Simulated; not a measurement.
# Ge_C-Bi_Si in SiC (F-43m), charge −1

How does the lattice of SiC (F-43m) respond to Ge_C-Bi_Si at charge −1, and which states lie at the filling edge? The model is a cell of 54 host atoms with 1 C and 1 Si taken out and 1 Ge and 1 Bi put in.

Method: plane-wave PAW DFT, r2SCAN; relaxation and single points of a defect supercell at fixed charge in a uniform background.

### Step 1. The starting structure

The cell holds 54 atoms: 26 Si, 26 C, 1 Ge and 1 Bi. Cell: a = 9.242 Å, b = 9.242 Å, c = 9.242 Å, α = 60.0°, β = 60.0°, γ = 60.0°. It derives from SiC (space group F-43m). Nearest the centre at fractional (0.375, 0.375, 0.542): Ge28 at 0.94 Å, Bi29 at 0.94 Å, Si27 at 2.37 Å, Si33 at 2.37 Å, Si45 at 2.37 Å, C12 at 2.37 Å, C24 at 2.37 Å, C30 at 2.37 Å. The cell carries charge −1.

Structure file:

```xyz
54
Lattice="0.0000 6.5349 6.5349 6.5349 0.0000 6.5349 6.5349 6.5349 0.0000" Properties=species:S:1:pos:R:3 pbc="T T T"
Si    0.0000    0.0000    0.0000
C     1.0891    1.0891    1.0891
Si    2.1783    2.1783    0.0000
C     3.2674    3.2674    1.0891
Si    4.3566    4.3566    0.0000
C     5.4457    5.4457    1.0891
Si    2.1783    0.0000    2.1783
C     3.2674    1.0891    3.2674
Si    4.3566    2.1783    2.1783
C     5.4457    3.2674    3.2674
Si    6.5349    4.3566    2.1783
C     7.6240    5.4457    3.2674
Si    4.3566    0.0000    4.3566
C     5.4457    1.0891    5.4457
Si    6.5349    2.1783    4.3566
C     7.6240    3.2674    5.4457
Si    8.7132    4.3566    4.3566
C     9.8023    5.4457    5.4457
Si    0.0000    2.1783    2.1783
C     1.0891    3.2674    3.2674
Si    2.1783    4.3566    2.1783
C     3.2674    5.4457    3.2674
Si    4.3566    6.5349    2.1783
C     5.4457    7.6240    3.2674
Si    2.1783    2.1783    4.3566
C     3.2674    3.2674    5.4457
Si    4.3566    4.3566    4.3566
Ge    5.4457    5.4457    5.4457
Bi    6.5349    6.5349    4.3566
C     7.6240    7.6240    5.4457
Si    4.3566    2.1783    6.5349
C     5.4457    3.2674    7.6240
Si    6.5349    4.3566    6.5349
C     7.6240    5.4457    7.6240
Si    8.7132    6.5349    6.5349
C     9.8023    7.6240    7.6240
Si    0.0000    4.3566    4.3566
C     1.0891    5.4457    5.4457
Si    2.1783    6.5349    4.3566
C     3.2674    7.6240    5.4457
Si    4.3566    8.7132    4.3566
C     5.4457    9.8023    5.4457
Si    2.1783    4.3566    6.5349
C     3.2674    5.4457    7.6240
Si    4.3566    6.5349    6.5349
C     5.4457    7.6240    7.6240
Si    6.5349    8.7132    6.5349
C     7.6240    9.8023    7.6240
Si    4.3566    4.3566    8.7132
C     5.4457    5.4457    9.8023
Si    6.5349    6.5349    8.7132
C     7.6240    7.6240    9.8023
Si    8.7132    8.7132    8.7132
C     9.8023    9.8023    9.8023
```

Screening for the image-charge correction: ε∞ = 7.06, ε0 = 10.43, computed on the host (DFPT, PBEsol, on the r2SCAN cell), and a cell off the functional's own equilibrium shifts the ionic part.

The cell's shortest repeat is 9.2 Å.

### Step 2. Relaxing the atoms, r2SCAN

Random displacements of about 0.05 Å break the site symmetry at the start, so that the relaxation can reach a distorted minimum if there is one. Forces are taken on a 2×2×2 shifted mesh. The cell holds 1 electron more than the neutral one, with a uniform background that keeps it neutral on the whole.

Contents of qm1.relax/input.yaml:

```yaml
crystal:
  lattice:
    - [0.0, 2.17829624, 2.17829624]
    - [2.17829624, 0.0, 2.17829624]
    - [2.17829624, 2.17829624, 0.0]
  atoms:
    - { symbol: Si, position: [0.0, 0.0, 0.0] }
    - { symbol: C, position: [0.25, 0.25, 0.25] }
  supercell: [3, 3, 3]
  defects:
    - { substitution: { at: 27, symbol: Ge } }
    - { substitution: { at: 28, symbol: Bi } }
total_charge: -1
basis:
  ecutwfc: 500
  xc_grid: 2
hamiltonian:
  xc: r2scan
  pseudopotentials: { kind: paw, paw: { folder: soft_1 } }
kpoints:
  mp_grid: { grid: [2, 2, 2], shift: [0.5, 0.5, 0.5] }
scf:
  occupations: { method: fixed }
  max_iter: 80
output:
  forces: true
  charged_corrections:
    epsilon: 7.06
    static_epsilon: 10.43
    defect_position: [0.375, 0.375, 0.541667]
relax:
  f_tol: 0.02
  max_steps: 80
  random_displacement: { amplitude: 0.05, seed: 529 }
checkpoint:
  write: "../qm1.relax.run"
  compress: false
  write_wavefunctions: true
  write_every: 100000
```

The run is started by

```console
dft run input.yaml --threads 4 --pin off --max-ram 7536MiB --backend cpu --events-out ev --progress --plain --runs-dir out
```

Numbers of over 12 decimals in the logs are rounded to 6 here.

Log:

```text
[... repeated set-up lines and file paths are left out, and long positions are rounded to six places ...]
Engine: dft, aarch64-unknown-linux-gnu
Pseudopotentials: kind: paw
Pseudopotential: Si, paw, valence charge 4, recommended cutoff 500 eV (meta_gga), soft_1/Si.paw
Pseudopotential: C, paw, valence charge 4, recommended cutoff 500 eV (meta_gga), soft_1/C.paw
Pseudopotential: Ge, paw, valence charge 14, recommended cutoff 500 eV (meta_gga), soft_1/Ge.paw
Pseudopotential: Bi, paw, valence charge 15, recommended cutoff 500 eV (meta_gga), soft_1/Bi.paw
Functional definition: r2SCAN
  parameter k0 = 0.174
  parameter k1 = 0.065
  parameter a1 = 4.9479
  exchange = r2scan_x(k0 = k0, k1 = k1, a1 = a1)
  correlation = r2scan_c
Crystal: 54 atoms, lattice volume = 558.142 Å³
Basis set: ecut = 500 eV, 14163 PW (Γ), exchange–correlation on 144×144×144 points (8 copies of the dense FFT grid, shifted against one another)
Bands: 173, of which v1, the nominal top of the filled ones, is band 119 counted from 1 (118 counted from 0)
Symmetry: 1 space group operations
k-points: 4 of 8 (time reversal used)
Non-local potential: Si, projectors of the file, l = 0: 2, l = 1: 2, l = 2: 1
Non-local potential: C, projectors of the file, l = 0: 2, l = 1: 2, l = 2: 1
Non-local potential: Ge, projectors of the file, l = 0: 2, l = 1: 2, l = 2: 3, l = 3: 1
Non-local potential: Bi, projectors of the file, l = 0: 2, l = 1: 2, l = 2: 2, l = 3: 1
PAW form: soft (Blöchl's): semilocal exchange-correlation on the pseudo side does not see the compensation charge
PAW frozen core: Si, regenerated for the run's functional (the file was generated under x = pbe(κ = 0.804, μ = 0.219515), c = pbe(β = 0.066725))
PAW frozen core: C, regenerated for the run's functional (the file was generated under x = pbe(κ = 0.804, μ = 0.219515), c = pbe(β = 0.066725))
PAW frozen core: Ge, regenerated for the run's functional (the file was generated under x = pbe(κ = 0.804, μ = 0.219515), c = pbe(β = 0.066725))
PAW frozen core: Bi, regenerated for the run's functional (the file was generated under x = pbe(κ = 0.804, μ = 0.219515), c = pbe(β = 0.066725))
PAW one-centre angular grid: Si, 302 points (default); XC on 160 Gauss nodes
PAW one-centre angular grid: C, 302 points (default); XC on 219 of its mesh's 2255 points in the sphere
PAW one-centre angular grid: Ge, 590 points (default); XC on 160 Gauss nodes
PAW one-centre angular grid: Bi, 590 points (default); XC on 160 Gauss nodes
Initial density: superposition of atomic densities (chi_scale 0.1, normalization cell, long waves kept (reshape's long-wave potential 0.15 eV rms))
Initial wavefunctions: pseudopotential atomic-orbital guess
Functional: x = r2scan, c = r2scan; τ floored in thin density (d = 2e-4 eV/Å³)
SCF iter   1: F=—  HF=-39878.758003 eV  |F-HF|=—  |Δ(HF+E_count)|=         —  Δρ=1.29e-1  dr2=1.14e2  dr2_τ=1.35e1  ethr=3.10e-3  ⟨swp⟩=7.0  Hψ=2849  notcnv=0  defer=207
preconditioner: auto → Resta (q_TF=auto, 2.367 Å⁻¹)  ε∞=3.9  [insulator: Δε(μ)=0.107 eV  Ē_g=13.658 eV  n_scr=136 (ndim 8)  ℏωp=23.2 eV  f_vac=0.000  ε∞_Penn≈3.9]
SCF iter   2: F=—  HF=-39851.274582 eV  |F-HF|=—  |Δ(HF+E_count)|=    2.75e1  Δρ=4.93e-2  dr2=1.29e1  dr2_τ=1.23e0  ethr=3.10e-3  ⟨swp⟩=4.0  Hψ=1515  notcnv=0  defer=202
SCF iter   3: F=—  HF=-39851.614488 eV  |F-HF|=—  |Δ(HF+E_count)|=   3.40e-1  Δρ=1.80e-2  dr2=1.22e0  dr2_τ=4.24e-2  ethr=3.10e-3  ⟨swp⟩=2.2  Hψ=1071  notcnv=0  defer=208
SCF iter   4: F=—  HF=-39851.847592 eV  |F-HF|=—  |Δ(HF+E_count)|=   2.33e-1  Δρ=2.13e-3  dr2=2.04e-2  dr2_τ=1.41e-3  ethr=5.13e-4  ⟨swp⟩=3.0  Hψ=992  notcnv=0  defer=208
SCF iter   5: F=—  HF=-39851.838864 eV  |F-HF|=—  |Δ(HF+E_count)|=   8.73e-3  Δρ=9.18e-4  dr2=3.09e-3  dr2_τ=1.33e-4  ethr=8.59e-6  ⟨swp⟩=3.8  Hψ=1084  notcnv=0  defer=208
SCF iter   6: F=—  HF=-39851.836946 eV  |F-HF|=—  |Δ(HF+E_count)|=   1.92e-3  Δρ=2.92e-4  dr2=4.39e-4  dr2_τ=1.86e-5  ethr=1.30e-6  ⟨swp⟩=2.0  Hψ=1176  notcnv=0  defer=208
SCF iter   7: F=—  HF=-39851.837051 eV  |F-HF|=—  |Δ(HF+E_count)|=   1.04e-4  Δρ=8.30e-5  dr2=3.67e-5  dr2_τ=2.00e-6  ethr=1.84e-7  ⟨swp⟩=2.8  Hψ=978  notcnv=0  defer=208
SCF iter   8: F=-39851.837059 eV  HF=-39851.837060 eV  |F-HF|=8.83e-7  |Δ(HF+E_count)|=   9.60e-6  Δρ=2.45e-5  dr2=3.46e-6  dr2_τ=3.24e-7  ethr=4.20e-9  ⟨swp⟩=5.8  Hψ=2472  notcnv=0
SCF 1 converged in 8 iterations: F = -39851.837059 eV  dr2 = 3.46e-6
  greatest PAW one-centre occupation: 0.999 electrons in one spin orbital (limit 2), on the Ge atom at site 27 (counted from 0), in its partial waves of l = 2
relax step   1: F+E_penalty+E_count = -39851.83705930 eV  Δ(F+E_penalty+E_count) = +0.000e0 eV  max|allowed force component| = 1.566e1 eV/Å  Δτ_max = 0.0000 Å  (8 SCF iters, dr2 threshold 1.00e-5 eV, accepted)
[... the SCF cycles and remarks between the steps are left out from here to the last step ...]
relax step   2: F+E_penalty+E_count = -39862.56626828 eV  Δ(F+E_penalty+E_count) = -1.073e1 eV  max|allowed force component| = 4.296e0 eV/Å  Δτ_max = 0.1963 Å  (6 SCF iters, dr2 threshold 1.00e-4 eV, accepted)
relax step   3: F+E_penalty+E_count = -39866.54397837 eV  Δ(F+E_penalty+E_count) = -3.978e0 eV  max|allowed force component| = 1.570e0 eV/Å  Δτ_max = 0.2000 Å  (6 SCF iters, dr2 threshold 1.00e-4 eV, accepted)
relax step   4: F+E_penalty+E_count = -39866.81869674 eV  Δ(F+E_penalty+E_count) = -2.747e-1 eV  max|allowed force component| = 2.399e-1 eV/Å  Δτ_max = 0.0840 Å  (5 SCF iters, dr2 threshold 1.00e-4 eV, accepted)
relax step   5: F+E_penalty+E_count = -39866.83011833 eV  Δ(F+E_penalty+E_count) = -1.142e-2 eV  max|allowed force component| = 1.399e-1 eV/Å  Δτ_max = 0.0371 Å  (6 SCF iters, dr2 threshold 3.60e-6 eV, accepted)
relax step   6: F+E_penalty+E_count = -39866.83190871 eV  Δ(F+E_penalty+E_count) = -1.790e-3 eV  max|allowed force component| = 1.390e-1 eV/Å  Δτ_max = 0.0261 Å  (6 SCF iters, dr2 threshold 1.22e-6 eV, accepted)
relax step   7: F+E_penalty+E_count = -39866.83744528 eV  Δ(F+E_penalty+E_count) = -5.537e-3 eV  max|allowed force component| = 1.603e-2 eV/Å  Δτ_max = 0.0108 Å  (4 SCF iters, dr2 threshold 6.57e-6 eV, accepted)
iter 1 solved again at ethr=8.00e-10 eV; its pass at ethr=3.10e-3 eV (dr2=1.90e-6 eV) is discarded
SCF iter   1: F=—  HF=-39866.837445 eV  |F-HF|=—  |Δ(HF+E_count)|=         —  Δρ=2.24e-5  dr2=1.90e-6  dr2_τ=7.74e-8  ethr=8.00e-10  ⟨swp⟩=1.0  Hψ=1624  notcnv=0  defer=208
SCF iter   2: F=—  HF=-39866.837445 eV  |F-HF|=—  |Δ(HF+E_count)|=   6.14e-7  Δρ=1.37e-5  dr2=7.20e-7  dr2_τ=1.34e-8  ethr=8.00e-10  ⟨swp⟩=2.8  Hψ=861  notcnv=0  defer=208
SCF iter   3: F=-39866.837446 eV  HF=-39866.837446 eV  |F-HF|=2.40e-8  |Δ(HF+E_count)|=   4.73e-7  Δρ=2.38e-6  dr2=3.34e-8  dr2_τ=3.12e-9  ethr=4.20e-11  ⟨swp⟩=3.2  Hψ=2499  notcnv=0
SCF 8 converged in 3 iterations: F = -39866.837446 eV  dr2 = 3.34e-8
relax step   8: F+E_penalty+E_count = -39866.83744561 eV  Δ(F+E_penalty+E_count) = -3.292e-7 eV  max|allowed force component| = 1.570e-2 eV/Å  Δτ_max = 0.0000 Å  (3 SCF iters, accepted)
NSCF: frozen V_eff on 4 k-points
the band table was solved once a step of the walk had ended and its energy, with any forces and stress, was formed, with the checks that follow a solve (3960 applications of the Hamiltonian). They found nothing against the state; [...]
iter 1 solved again at ethr=1.40e-11 eV; its pass at ethr=3.10e-3 eV (dr2=3.34e-8 eV) is discarded
SCF iter   1: F=—  HF=-39866.837446 eV  |F-HF|=—  |Δ(HF+E_count)|=         —  Δρ=2.38e-6  dr2=3.34e-8  dr2_τ=3.12e-9  ethr=1.40e-11  ⟨swp⟩=1.0  Hψ=1920  notcnv=0
SCF iter   2: F=-39866.837446 eV  HF=-39866.837446 eV  |F-HF|=5.66e-9  |Δ(HF+E_count)|=   3.97e-9  Δρ=1.25e-6  dr2=8.16e-9  dr2_τ=2.33e-10  ethr=1.40e-11  ⟨swp⟩=4.0  Hψ=1992  notcnv=0
SCF 9 converged in 2 iterations: F = -39866.837446 eV  dr2 = 8.16e-9
NSCF: frozen V_eff on 4 k-points
the band table was solved once a step of the walk had ended and its energy, with any forces and stress, was formed, with the checks that follow a solve (2561 applications of the Hamiltonian). They found nothing against the state; [...]
SCF converged after 2 iterations
Free energy (F): -39866.837446 eV
Harris-Foulkes:  -39866.837446 eV  (|F-HF|=5.66e-9)
Internal energy: -39866.837446 eV  (E = F + TS)
E sigma→0 (E₀):  -39866.837446 eV
Fermi energy:    12.554763 eV
--- Per-component energies (eV) ---
  E_band       = 595.451388
  E_kinetic    = 3898.563207
  E_local      = -6664.329141  (includes V_loc(G=0)·N_el)
  E_nonlocal   = 1785.883002
  E_hartree    = 2794.074044
  E_xc         = -2872.675124
  E_vxc        = -3313.568481  (∫ρ·V_xc dr)
  E_paw        = -28838.723930  (= ΣΔE_a)
  E_vpaw       = -856.583286  (= ΣTr[D̂ρ^β])
  E_aug_tail   = 0.000519  (compensation charges beyond the density's cutoff)
  E_vtau       = 157.337624  (kinetic-family band-sum trace: ∫τ·v_τ [+ j·A + Jᵃ·Aᵃ] dr)
  E_ewald      = -9966.788243
  E_core_change = -2.841781  (= ΣΔE_core)
  E_smearing   = -0.000000  (= −TS)
  E_closure    = 0.000000  (closes the sum)
  E_deformation_potential = -18.903465  (in the stress; not in F)
  Σ components = -39866.837446   (vs F -39866.837446, Δ=0.00e0)
--- Forces (eV/Å), atoms counted from 1 ---
  atom   1  Si     0.00001929     0.00066139     0.00307042
  atom   2  C      0.00176058     0.00126094    -0.00275256
  [... 9 atoms left out ...]
  atom  12  C      0.00209872     0.00867650    -0.00046979
  [... 9 atoms left out ...]
  atom  22  C      0.00255111    -0.00215557     0.00275011
  [... 1 atom left out ...]
  atom  24  C      0.00894249     0.00144183    -0.00091808
  [... 2 atoms left out ...]
  atom  27  Si     0.01111110     0.01210437    -0.01164189
  atom  28  Ge    -0.00002164     0.00029911    -0.01171911
  atom  29  Bi     0.00960836     0.00858001    -0.00362922
  atom  30  C      0.00532872     0.00576348    -0.01244097
  [... 2 atoms left out ...]
  atom  33  Si     0.00627112     0.00573455    -0.00530962
  [... 7 atoms left out ...]
  atom  41  Si     0.00398474     0.00158121    -0.00367764
  [... 3 atoms left out ...]
  atom  45  Si     0.00436133     0.00479435    -0.00591360
  [... 9 atoms left out ...]
  max |Σ_I F_I| component: 3.01e-3 eV/Å
--- Charged-cell corrections in eV (Makov–Payne, q = -1.000 e, ε = 10.430) ---
  F (periodic)     = -39866.837446  (uncorrected; the corrections below are reported, never added to it)
  E_corr1          = +0.242156  (monopole, q²α_M/2εL)
  F Makov-Payne    = -39866.595289  (F + E_corr1; no measured alignment; for a localised charge, not one spread in a band: unchecked)
  no potential alignment in this run, which stands beside a crystal: run the host's input off dft write-host-input, and read the two finished runs by dft place-levels (neither reads a slab, a wire or a sheet, whose cell leaves a vacuum)
--- Band table (eV) ---
  k-point 0: bands = ["-13.5099", "-13.1918", "-13.1914", "-13.0555", [... 165 left out ...] "18.6536", "18.8946", "19.0814", "19.1173"]
  k-point 1: bands = ["-13.5099", "-13.1919", "-13.1915", "-13.0554", [... 165 left out ...] "18.7621", "18.8294", "18.8687", "18.9391"]
  [... further k-points left out ...]
--- Relaxed structure (8 steps of the walk, 8 accepted, 0 SCFs on fresh bases) ---
  F+E_penalty+E_count = -39866.83744561 eV   max|allowed force component| = 1.570e-2 eV/Å
  atoms:
    - { symbol: Si, position: [-0.001043, -0.000165, 0.000886] }
    - { symbol: C, position: [0.083533, 0.084411, 0.081853] }
    [... 9 atoms left out ...]
    - { symbol: C, position: [0.049195, 0.428374, 0.761415] }
    [... 9 atoms left out ...]
    - { symbol: C, position: [0.417316, 0.074917, 0.419153] }
    [... 1 atom left out ...]
    - { symbol: C, position: [0.427494, 0.050067, 0.761422] }
    [... 2 atoms left out ...]
    - { symbol: Si, position: [0.315265, 0.316153, 0.320893] }
    - { symbol: Ge, position: [0.431216, 0.432093, 0.367765] }
    - { symbol: Bi, position: [0.328373, 0.329242, 0.681073] }
    - { symbol: C, position: [0.427327, 0.428216, 0.762535] }
    [... 2 atoms left out ...]
    - { symbol: Si, position: [0.317007, 0.710313, 0.322317] }
    [... 7 atoms left out ...]
    - { symbol: Si, position: [0.672099, -0.005775, 0.667508] }
    [... 3 atoms left out ...]
    - { symbol: Si, position: [0.709437, 0.317887, 0.322320] }
    [... 9 atoms left out ...]
```

Wall time 3.2 min (4 threads of Arm Neoverse V2, shared host); peak memory 3 GiB; 13 min of CPU time.

The steps of the relaxation:

```
step  energy less that of the first step (eV)  largest force component (eV/Å)
   1                                   0.0000                         15.6572
   2                                 -10.7292                          4.2964
   3                                 -14.7069                          1.5701
   4                                 -14.9816                          0.2399
   5                                 -14.9931                          0.1399
   6                                 -14.9949                          0.1390
   7                                 -15.0004                          0.0160
   8                                 -15.0004                          0.0157
```

The atoms that moved most (Å, from the sites as typed, ahead of the random displacement, the mean shift of all atoms taken out):

```
atom      dx      dy      dz  length
Ge28  -0.222  -0.222   0.196   0.370
Si27  -0.197  -0.197  -0.230   0.361
Si45  -0.176   0.210   0.179   0.327
Si33   0.210  -0.176   0.179   0.327
 C30   0.154   0.154   0.145   0.262
 C24  -0.146   0.148  -0.147   0.254
 C12   0.148  -0.146  -0.147   0.254
Bi29   0.064   0.064  -0.059   0.109
```

The largest force component ends at 0.0157 eV/Å, within the tolerance of 0.02 eV/Å. The energy fell by 15.00 eV, counted from the randomly displaced start.

Neighbours of the ideal centre at the end:

```
atom  distance (Å)
Bi29         1.052
Ge28         1.312
 C24         2.609
 C12         2.614
 C30         2.621
Si45         2.667
Si33         2.673
Si27         2.702
```

[end of part 1 of 2]

[Logs are printed without paths, hosts, clocks, repeated set-up lines and the standing remarks that a program may print on its own settings, such as how far it seeks lower states.]

[Hosts, paths, dates, database ids (printed as entryN), source tags and the programs' standing remarks are cut or masked in the printed files.]

[A defect's name tells the site on which it was built; relaxed atoms can leave that site.]

[For some hosts the program warned that the k-mesh of the response run may be too coarse for force constants and the static dielectric constant; such warnings are not shown here.]
